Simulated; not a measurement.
# Settings and their price: (13,0) blue phosphorene nanotube (52 atoms)

The cell holds 52 atoms: 52 P. Cell: a = 23.813 Å, b = 23.705 Å, c = 5.681 Å, α = 90.0°, β = 90.0°, γ = 90.0°. It derives from P (blue phosphorene). Blue phosphorene sheet (a = 3.28 Å) rolled into a (13,0) tube of diameter 13.57 Å, 1 period, 9 Å of vacuum; not relaxed, displaced by a Gaussian of 0.02 Å. Vacuum lies along a and b. The structure repeats along c.

Geometry: as built.

Reference run: Kohn-Sham DFT, PBE+D3(BJ), PAW (set soft_2), plane waves, cutoff 420 eV, k-mesh 1×1×3, fermi-dirac smearing of 0.05 eV.

| Quantity | Value |
| --- | --- |
| r.m.s. force component | 0.3348 eV/Å |
| gap (highest filled to lowest empty level) | 1.656 eV |
| SCF cycles | 10 |
| time | 18 s on 8 threads of Intel Xeon Platinum 8559C (Emerald Rapids), shared host |

**Question.** The same geometry is run again with each of these changes. How far do the results move, and how long does each run take?
- support functions high
- JTH PAW set (840 eV)
- functional r2SCAN+D3(BJ) (500 eV)
- dispersion off
- cutoff 350 eV
- support functions medium
- spin polarised
- k-mesh 1×1×4
- kpoints.mp_grid.grid = [1, 1, 2] and scf.convergence.dr2_threshold = 1e-05

Each row is set against the plane-wave reference (Kohn-Sham DFT, PBE+D3(BJ), PAW (set soft_2), plane waves; r.m.s. force component 0.335 eV/Å). Energies are set beside the reference only for runs with its functional, potentials and electron count. Times are for 8 threads of Intel Xeon Platinum 8559C (Emerald Rapids), shared host. The reference's time includes the DOS, ELF and grids, which some other runs skip.

```tsv
run	Δ force, r.m.s. (meV/Å)	share of r.m.s. force (%)	Δ energy (meV/atom)	Δ gap (eV)	cycles	time	host memory (GiB)
reference	-	-	-	-	10	18 s	4.8
support functions high	0.224	0.0668	-0.498	0	21	1.9 min	6.3
JTH PAW set (840 eV)	20.2	6.02	-	0.0224	13	60 s	10
functional r2SCAN+D3(BJ) (500 eV)	175	52.3	-	0.267	11	48 s	10
dispersion off	24.9	7.44	-	0	10	17 s	4.8
cutoff 350 eV	1.67	0.500	6.34	7.0e-4	10	13 s	3.8
support functions medium	0.474	0.142	-0.347	-1.0e-4	17	34 s	3.2
spin polarised §	0.009	0.0027	0	0	14	25 s	8.0
k-mesh 1×1×4	8.57	2.56	-0.290	0.0313	10	23 s	6.0
kpoints.mp_grid.grid = [1, 1, 2] and scf.convergence.dr2_threshold = 1e-05	32.5	9.71	-0.841	0.0261	8	11 s	6.5
```

§ No starting moments were typed, so this run doesn't test for magnetism.

Among the changes of functional, dispersion, potentials or spin set against this reference that can be judged, functional r2SCAN+D3(BJ) (500 eV) moves the forces most, by 175 meV/Å r.m.s. (52 %). Left aside, for changing more than the model or being in doubt: spin polarised (0.009 meV/Å). Among numerical settings the force difference runs from 0.22 meV/Å (support functions high) to 32 meV/Å (kpoints.mp_grid.grid = [1, 1, 2] and scf.convergence.dr2_threshold = 1e-05). The tighter setting k-mesh 1×1×4 moves forces by 2.6 %, so the reference isn't converged in that respect. At 52 atoms the fastest of the runs at a preset level, support functions medium, takes roughly 1.9 times the time of plane waves (whose run also made extra analyses, so the like-for-like ratio is larger), in 17 SCF cycles against 10. Differences between support functions and plane waves include what basis error the plane-wave run still has. The cell is under 6 Å thick along one periodic direction, so every atom has periodic images of itself close by, which move with it and show among its neighbours and in g(r).

[Logs are printed without paths, hosts, clocks, repeated set-up lines and the standing remarks that a program may print on its own settings, such as how far it seeks lower states.]

[Hosts, paths, dates, database ids (printed as entryN), source tags and the programs' standing remarks are cut or masked in the printed files.]
